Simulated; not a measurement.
# Simulated STM of Pd(110)-(2x1)-K surface alloy, part 2 of 4

What would an STM show on Pd(110)-(2x1)-K surface alloy at several biases?

Plane-wave DFT, PBE, built-in PAW (the session's first sound run).

So far, work function, upper face (eV): step 2 (relaxing the slab) 1.92.

**3. Images and spectra**

This step: plane-wave DFT, PBE, built-in PAW; Tersoff-Hamann images.

In the Tersoff-Hamann model the current follows the density of the states between the Fermi level and the bias, at the tip's place. That density is a faint tail, so the mesh is dense, empty bands are added and converged tightly, and narrow windows give the spectrum.

input.yaml reads:

```yaml
crystal:
  lattice:
    - [3.89, 0.0, 0.0]
    - [0.0, 5.5012907576, 0.0]
    - [0.0, 0.0, 23.8252907576]
  atoms:
    - { symbol: Pd, position: [0.0, 0.0, 0.3567637468] }
    - { symbol: Pd, position: [0.0, 0.5, 0.3567637468] }
    - { symbol: Pd, position: [0.5, 0.25, 0.4144890734] }
    - { symbol: Pd, position: [0.5, 0.75, 0.4144890734] }
    - { symbol: Pd, position: [0.0, 0.0, 0.4721013526] }
    - { symbol: Pd, position: [0.0, 0.5, 0.4768538191] }
    - { symbol: Pd, position: [0.5, 0.2528418935, 0.5347111579] }
    - { symbol: Pd, position: [0.5, 0.7471581065, 0.5347111579] }
    - { symbol: Pd, position: [0.0, 0.0, 0.5862174712] }
    - { symbol: K, position: [0.0, 0.5, 0.6376621668] }
kpoints:
  mp_grid: { grid: [16, 12, 1] }
hamiltonian:
  xc: pbe
scf:
  occupations: { method: fermi_dirac, width: 0.05 }
  convergence: { dr2_threshold: 1.0e-09 }
  n_extra_bands: 22
efield:
  axis: 3
  dipole_correction: true
  ramp_position: 0.97
  ramp_width: 0.06
output:
  band_densities:
    - { e_range: [-0.1, 0] }
    - { e_range: [-0.5, 0] }
    - { e_range: [-1.0, 0] }
    - { e_range: [0, 0.1] }
    - { e_range: [0, 0.5] }
    - { e_range: [0, 1.0] }
    - { e_range: [-2.0, -1.8] }
    - { e_range: [-1.8, -1.6] }
    - { e_range: [-1.6, -1.4] }
    - { e_range: [-1.4, -1.2] }
    - { e_range: [-1.2, -1.0] }
    - { e_range: [-1.0, -0.8] }
    - { e_range: [-0.8, -0.6] }
    - { e_range: [-0.6, -0.4] }
    - { e_range: [-0.4, -0.2] }
    - { e_range: [-0.2, 0.0] }
    - { e_range: [0.0, 0.2] }
    - { e_range: [0.2, 0.4] }
    - { e_range: [0.4, 0.6] }
    - { e_range: [0.6, 0.8] }
    - { e_range: [0.8, 1.0] }
    - { e_range: [1.0, 1.2] }
    - { e_range: [1.2, 1.4] }
    - { e_range: [1.4, 1.6] }
    - { e_range: [1.6, 1.8] }
    - { e_range: [1.8, 2.0] }
  band_residual_tolerance: 0.0001
  dos: { projected: true, e_range: [-5, 4] }
  write_potential: true
  write_density: true
  volumetric_format: npy
```

The run is started by

```
dft run input.yaml --threads 4 --pin off --max-ram 6144MiB --backend cpu --events-out ev --progress --plain --runs-dir out
```

Numbers of over 12 decimals in the logs are rounded to 6 here.

The program printed:

```text
[...]
Crystal: 10 atoms, lattice volume = 509.862 Å³
Basis set: ecut = 420 eV, 10013 PW (Γ)
Bands: 108, of which v1, the nominal top of the filled ones, is band 86 counted from 1 (85 counted from 0)
Symmetry: 4 space group operations
[...]
k-points: 63 of 192
[...]
SCF iter   1: F=—  HF=-64290.462993 eV  |F-HF|=—  |Δ(HF+E_count)|=         —  Δρ=6.52e-3  dr2=1.12e0  ethr=1.77e-3  p=0.268 e·Å  D=9.51e-2 V/Å  ΔV_dip=-2.27 eV  dr2_dipole=3.37e-1  V_vac-E_F(+/−)=2.35/4.62 eV  ⟨swp⟩=7.5  Hψ=30248  notcnv=0  defer=532
[...]
SCF iter  14: F=-64290.439389 eV  HF=-64290.439389 eV  |F-HF|=1.08e-9  |Δ(HF+E_count)|=  7.13e-10  Δρ=2.98e-7  dr2=7.18e-10  ethr=1.00e-12  p=0.346 e·Å  D=1.23e-1 V/Å  ΔV_dip=-2.92 eV  dr2_dipole=1.94e-11  V_vac-E_F(+/−)=1.86/4.78 eV  ⟨swp⟩=19.9  Hψ=29583  notcnv=0
SCF 1 converged in 14 iterations: F = -64290.439389 eV  dr2 = 7.18e-10
[...]
SCF converged after 14 iterations
Free energy (F): -64290.439389 eV
[...]
Internal energy: -64290.284367 eV  (E = F + TS)
E sigma→0 (E₀):  -64290.361878 eV
Entropy (-TS):   -0.155021 eV (-15.502 meV/atom)
Fermi energy:    3.208800 eV
Dipole field:    D = 0.122631 V/Å  (p = 0.345534 e·Å, saw-weighted, corrected)
Work function:   Φ+ = 1.8572 eV   Φ− = 4.7789 eV
[...]
--- Band table (eV; the first three rows and the last of 63) ---
  k-point 0: bands = [... 82 lower, 3.0374, 3.1200, 3.2008, 3.2585, 3.3752, 3.5667, 4.2428, 5.1774, ... 18 higher]
  k-point 1: bands = [... 82 lower, 3.0617, 3.0986, 3.2194, 3.2610, 3.3489, 3.5496, 4.2579, 4.8946, ... 18 higher]
  k-point 2: bands = [... 82 lower, 3.0361, 3.1351, 3.2515, 3.2843, 3.2959, 3.5238, 4.1201, 4.3664, ... 18 higher]
  k-point 62: bands = [... 82 lower, 2.6613, 2.6891, 2.9463, 3.7423, 4.0061, 4.1042, 4.2034, 5.2688, ... 18 higher]
--- Band densities, each state counted as filled ---
  window                                       electrons  max residual (eV)  cut levels
  e_range: [-0.1, 0]                            2.072917             3.8e-6           0
  e_range: [-0.5, 0]                           11.083333             3.8e-6           0
  e_range: [-1, 0]                             22.218750             3.8e-6           0
  e_range: [0, 0.1]                             2.208333             1.5e-5           0
  e_range: [0, 0.5]                             4.916667             5.0e-5           0
  e_range: [0, 1]                               6.270833             5.0e-5           0
  e_range: [-2, -1.8]                           3.625000             2.7e-6           0
  e_range: [-1.8, -1.6]                         3.854167             2.8e-6           0
  e_range: [-1.6, -1.4]                         4.114583             2.8e-6           0
  e_range: [-1.4, -1.2]                         4.520833             2.8e-6           0
  e_range: [-1.2, -1]                           4.354167             2.8e-6           0
  e_range: [-1, -0.8]                           3.968750             2.7e-6           0
  e_range: [-0.8, -0.6]                         4.875000             2.8e-6           0
  e_range: [-0.6, -0.4]                         5.093750             2.4e-6           0
  e_range: [-0.4, -0.2]                         4.416667             2.5e-6           0
  e_range: [-0.2, 0]                            3.864583             3.8e-6           0
  e_range: [0, 0.2]                             3.375000             4.8e-5           0
  e_range: [0.2, 0.4]                           1.208333             5.0e-5           0
  e_range: [0.4, 0.6]                           0.510417             4.6e-5           0
  e_range: [0.6, 0.8]                           0.510417             4.9e-5           0
  e_range: [0.8, 1]                             0.666667             3.8e-5           0
  e_range: [1, 1.2]                             0.666667             3.3e-5           0
  e_range: [1.2, 1.4]                           0.666667             3.2e-5           0
  e_range: [1.4, 1.6]                           0.656250             3.3e-5           0
  e_range: [1.6, 1.8]                           0.916667             3.2e-5           0
  e_range: [1.8, 2]                             0.739583             3.4e-5           0
```

Elapsed: 2.4 min, on 4 threads of Arm Neoverse V2, shared host; peak memory 3.8 GiB.

In the SCF lines HF is the Harris–Foulkes energy and dr2 the Hartree energy of the density residual, in eV; the loop may stop once dr2 is under the threshold and the program's other checks hold. Hψ counts applications of the Hamiltonian.

This step gave:

```yaml
energy_at_zero_smearing: -64290.3619 eV
work_function_upper_face: 1.857 eV
work_function_lower_face: 4.779 eV
dipole_along_the_normal: 0.3455 e·Å
decay_constant_at_minus_0p1_v: 0.6018 Å⁻¹
decay_constant_at_minus_0p5_v: 0.6640 Å⁻¹
decay_constant_at_minus_1_v: 0.7152 Å⁻¹
decay_constant_at_plus_0p1_v: 0.5685 Å⁻¹
decay_constant_at_plus_0p5_v: 0.5865 Å⁻¹
step_between_the_vacuum_levels: -2.922 eV
```

Tip height over the top atom over a1 and a2. Constant current at the density 2.532e-04 e/Å^3, sample bias +0.1 V.

Ten even steps from '_' (2.91 Å) to '@' (3.08 Å):
```
========----::::....________________....::::----======
++========----::::......________......::::----========
++++++++====----::::::............::::::----====++++++
******++++++====----::::::::::::::::----====++++++****
##********++++++====----------------====++++++********
##########******++++================++++******########
%%%%%%%%%%####******++++++++++++++++******####%%%%%%%%
@@@@@@@@%%%%%%####********************####%%%%%%@@@@@@
@@@@@@@@@@%%%%%%######************######%%%%%%@@@@@@@@
@@@@@@@@@@@@%%%%########********########%%%%@@@@@@@@@@
@@@@@@@@@@%%%%%%######************######%%%%%%@@@@@@@@
@@@@@@@@%%%%%%####********************####%%%%%%@@@@@@
%%%%%%%%%%####******++++++++++++++++******####%%%%%%%%
##########******++++================++++******########
##********++++++====----------------====++++++********
******++++++====----::::::::::::::::----====++++++****
++++++++====----::::::............::::::----====++++++
++========----::::......________......::::----========
========----::::....________________....::::----======
========----::::....________________....::::----======
```
Columns: a1 from 0 to 0.963; rows upwards: a2 from 0 to 0.95.

Tip height over the top atom over a1 and a2. Constant current at the density 8.480e-05 e/Å^3, sample bias +0.5 V.

Ten even steps from '_' (4.974 Å) to '@' (5.027 Å):
```
====------::::....____________________....::::------==
======------::::....________________....::::------====
========------::::....................::::------======
++++++======------::::::::::::::::::::------======++++
******++++++======--------------------======++++++****
####**********++++======--------======++++**********##
%%%%########********++++++====++++++********########%%
@@@@%%%%%%%%######********++++********######%%%%%%%%@@
@@@@@@@@@@%%%%######****************######%%%%@@@@@@@@
@@@@@@@@@@%%%%%%######************######%%%%%%@@@@@@@@
@@@@@@@@@@%%%%######****************######%%%%@@@@@@@@
@@@@%%%%%%%%######********++++********######%%%%%%%%@@
%%%%########********++++++====++++++********########%%
####**********++++======--------======++++**********##
******++++++======--------------------======++++++****
++++++======------::::::::::::::::::::------======++++
========------::::....................::::------======
======------::::....________________....::::------====
====------::::....____________________....::::------==
====------::::....____________________....::::------==
```
Columns: a1 from 0 to 0.963; rows upwards: a2 from 0 to 0.95.

Tip height over the top atom over a1 and a2. Constant current at the density 2.750e-04 e/Å^3, sample bias -1 V.

Ten even steps from '_' (2.90 Å) to '@' (3.10 Å):
```
@@@@@@@@%%%%##****++====--------====++****##%%%%@@@@@@
@@@@@@%%%%####**++++==------------==++++**####%%%%@@@@
%%%%%%%%####**++++==------::::------==++++**####%%%%%%
%%%%######**++++====--::::::::::::--====++++**######%%
####******++++==----::::::....::::::----==++++******##
******++++====----::::............::::----====++++****
++++++++====----::::....________....::::----====++++++
==========----::::....____________....::::----========
========----::::....________________....::::----======
======------::::....________________....::::------====
========----::::....________________....::::----======
==========----::::....____________....::::----========
++++++++====----::::....________....::::----====++++++
******++++====----::::............::::----====++++****
####******++++==----::::::....::::::----==++++******##
%%%%######**++++====--::::::::::::--====++++**######%%
%%%%%%%%####**++++==------::::------==++++**####%%%%%%
@@@@@@%%%%####**++++==------------==++++**####%%%%@@@@
@@@@@@@@%%%%##****++====--------====++****##%%%%@@@@@@
@@@@@@@@%%%%##****++====--------====++****##%%%%@@@@@@
```
Columns: a1 from 0 to 0.963; rows upwards: a2 from 0 to 0.95.

Tip height over the top atom over a1 and a2. Constant current at the density 1.572e-05 e/Å^3, sample bias -1 V.

Values in Å, 12 rows by 16 columns, each cell a mean:
```
5.020 5.018 5.014 5.009 5.003 4.997 4.993 4.990 4.990 4.991 4.995 4.999 5.005 5.011 5.016 5.019
5.016 5.015 5.011 5.006 5.000 4.996 4.991 4.989 4.988 4.990 4.993 4.997 5.003 5.008 5.013 5.016
5.012 5.010 5.007 5.003 4.998 4.993 4.989 4.987 4.987 4.988 4.991 4.995 5.000 5.005 5.009 5.011
5.009 5.007 5.005 5.001 4.997 4.993 4.988 4.986 4.985 4.986 4.990 4.994 4.998 5.003 5.006 5.008
5.008 5.007 5.004 5.000 4.996 4.992 4.988 4.986 4.985 4.987 4.990 4.994 4.998 5.002 5.005 5.007
5.008 5.007 5.004 5.000 4.996 4.992 4.989 4.986 4.986 4.987 4.990 4.994 4.998 5.002 5.005 5.008
5.008 5.007 5.004 5.000 4.996 4.992 4.988 4.986 4.986 4.987 4.990 4.994 4.998 5.002 5.005 5.007
5.008 5.007 5.004 5.001 4.996 4.993 4.988 4.985 4.985 4.986 4.990 4.994 4.998 5.003 5.005 5.008
5.010 5.009 5.006 5.002 4.997 4.993 4.989 4.986 4.986 4.987 4.990 4.995 4.999 5.004 5.007 5.009
5.014 5.013 5.010 5.004 4.999 4.995 4.990 4.988 4.988 4.989 4.992 4.996 5.001 5.007 5.011 5.014
5.019 5.017 5.013 5.008 5.002 4.997 4.992 4.990 4.989 4.991 4.994 4.999 5.004 5.010 5.015 5.018
5.021 5.019 5.016 5.009 5.004 4.998 4.994 4.991 4.990 4.992 4.996 5.000 5.006 5.012 5.017 5.020
```
Columns: a1 from 0 to 0.963; rows upwards: a2 from 0 to 0.95.

Density over a1 and a2. Constant height 5 Å over the top atom, sample bias -0.5 V.

Values in units of 1e-5 e/Å³, 12 rows by 16 columns, each cell a mean:
```
1.0 1.0 1.0 1.0 1.0 1.0 1.0 1.0 1.0 1.0 1.0 1.0 1.0 1.0 1.0 1.0
1.0 1.0 1.0 1.0 1.0 1.0 1.0 1.0 1.0 1.0 1.0 1.0 1.0 1.0 1.0 1.0
1.0 1.0 1.0 1.0 1.0 1.0 1.0 1.0 1.0 1.0 1.0 1.0 1.0 1.0 1.0 1.0
1.0 1.0 1.0 1.0 1.0 1.0 1.0 1.0 1.0 1.0 1.0 1.0 1.0 1.0 1.0 1.0
1.0 1.0 1.0 1.0 1.0 1.0 1.0 1.0 1.0 1.0 1.0 1.0 1.0 1.0 1.0 1.0
1.0 1.0 1.0 1.0 1.0 1.0 1.0 1.0 1.0 1.0 1.0 1.0 1.0 1.0 1.0 1.0
1.0 1.0 1.0 1.0 1.0 1.0 1.0 1.0 1.0 1.0 1.0 1.0 1.0 1.0 1.0 1.0
1.0 1.0 1.0 1.0 1.0 1.0 1.0 1.0 1.0 1.0 1.0 1.0 1.0 1.0 1.0 1.0
1.0 1.0 1.0 1.0 1.0 1.0 1.0 1.0 1.0 1.0 1.0 1.0 1.0 1.0 1.0 1.0
1.0 1.0 1.0 1.0 1.0 1.0 1.0 1.0 1.0 1.0 1.0 1.0 1.0 1.0 1.0 1.0
1.0 1.0 1.0 1.0 1.0 1.0 1.0 1.0 1.0 1.0 1.0 1.0 1.0 1.0 1.0 1.0
1.0 1.0 1.0 1.0 1.0 1.0 1.0 1.0 1.0 1.0 1.0 1.0 1.0 1.0 1.0 1.0
```
Columns: a1 from 0 to 0.963; rows upwards: a2 from 0 to 0.95.

Table of local density of states 4 A over the top atom by energy, zero at the Fermi level; values in e/(Å³ eV):

```
energy (eV)  mean over the cell  over K (atom 10)  over Pd (atom 9)
      -1.90              5.5e-6            6.2e-6            5.6e-6
      -1.70              9.8e-6            1.1e-5            1.0e-5
      -1.50              1.6e-5            1.8e-5            1.5e-5
      -1.30              2.5e-5            2.6e-5            2.7e-5
      -1.10              1.8e-5            1.7e-5            2.0e-5
      -0.90              8.1e-5            7.9e-5            8.9e-5
      -0.70              4.2e-5            4.2e-5            4.5e-5
      -0.50              4.6e-5            4.6e-5            5.1e-5
      -0.30              6.3e-5            6.6e-5            6.3e-5
      -0.10              1.0e-4            1.1e-4            1.1e-4
      -0.05              1.8e-4            1.9e-4            1.9e-4
       0.05              8.6e-4            9.1e-4            8.4e-4
       0.10              7.1e-4            7.4e-4            7.0e-4
       0.30              4.1e-4            4.3e-4            4.1e-4
       0.50              5.2e-4            5.6e-4            5.1e-4
       0.70              3.7e-4            3.6e-4            4.0e-4
       0.90              9.5e-4           0.00106            8.9e-4
       1.10             0.00555           0.00629           0.00501
       1.30             0.00364           0.00418           0.00324
       1.50             0.00714           0.00861           0.00596
       1.70             0.00550           0.00677           0.00450
       1.90             0.00533           0.00648           0.00437
```

States from 0 to 0.1 eV. The planar mean of the window's density by height over the top atom:

```
height over the top atom (Å)  planar mean of the window's density (e/Å³)
                        1.50                                      8.5e-4
                        1.75                                      7.3e-4
                        2.00                                      6.2e-4
                        2.25                                      5.1e-4
                        2.50                                      4.1e-4
                        2.75                                      3.2e-4
                        3.00                                      2.5e-4
                        3.25                                      2.0e-4
                        3.50                                      1.5e-4
                        3.75                                      1.1e-4
                        4.00                                      8.6e-5
                        4.25                                      6.4e-5
                        4.50                                      4.8e-5
                        4.75                                      3.5e-5
                        5.00                                      2.6e-5
                        5.25                                      1.9e-5
                        5.50                                      1.4e-5
                        5.75                                      1.0e-5
                        6.00                                      7.2e-6
                        6.25                                      5.1e-6
                        6.50                                      3.6e-6
                        6.75                                      2.6e-6
                        7.00                                      1.8e-6
```

Projected DOS per atom over height of the atomic layer and energy from the Fermi level. Layers: Pd2 Pd2 Pd2 Pd2 Pd K from below.

Ten even steps from '_' (0.01 states/eV) to '@' (3.51 states/eV), each cell a mean:
```
____________
____________
____________
____________
____________
____________
____________
____________
____________
======--::__
@@****++++__
##++==####__
##++++**@@__
##--++++%%__
##==****%%__
****++****__
++++==**##__
++**==**==__
::++++++::__
::++##==..__
..**##--..__
____________
```
Columns: height of the atomic layer (Å) from 8.5 to 15.2 (not evenly spaced); rows upwards: energy from the Fermi level (eV) from -4.97 to 3.92.

Band density in the cb plane at fractional x = 0.000, with atoms of Pd and K within 0.2 Å of it.

Ten steps, logarithmic in the rise over the least value, from '0' (0.00 Å⁻³) to '9' (0.19 Å⁻³), each cell a mean:
```
12478997414899873146766432100000000000000000
01356875212577641023444321100000000000000000
01123442101234310001122211000000000000000000
00111221000011100000011100000000000000000000
00124443100134320000000000000000000000000000
01247875201367641000000010000000000000000000
01358996301579852100000111000000000000000000
01357986302579763100000111000000000000000000
01357986301478752000000111000000000000000000
01235664100245531000000000000000000000000000
00112321000012210000000000000000000000000000
00112321000122210000011111000000000000000000
01235764101356421012233221000000000000000000
12468986313688752035555421100000000000000000
12579998415999973157777532100000000000000000
```
Columns run along c (16.0 Å, from fractional 0.28 to 0.95 of the cell), rows up along b (5.5 Å). Atoms in or near the plane, at fractional coordinates: Pd at (0.36, 0.00), Pd at (0.36, 0.50), Pd at (0.47, 0.00), Pd at (0.48, 0.50), Pd at (0.59, 0.00), K at (0.64, 0.50).

(Continued in part 3 of 4.)

[Logs are printed without paths, hosts, clocks, repeated set-up lines and the standing remarks that a program may print on its own settings, such as how far it seeks lower states.]

[Hosts, paths, dates, database ids (printed as entryN), source tags and the programs' standing remarks are cut or masked in the printed files.]
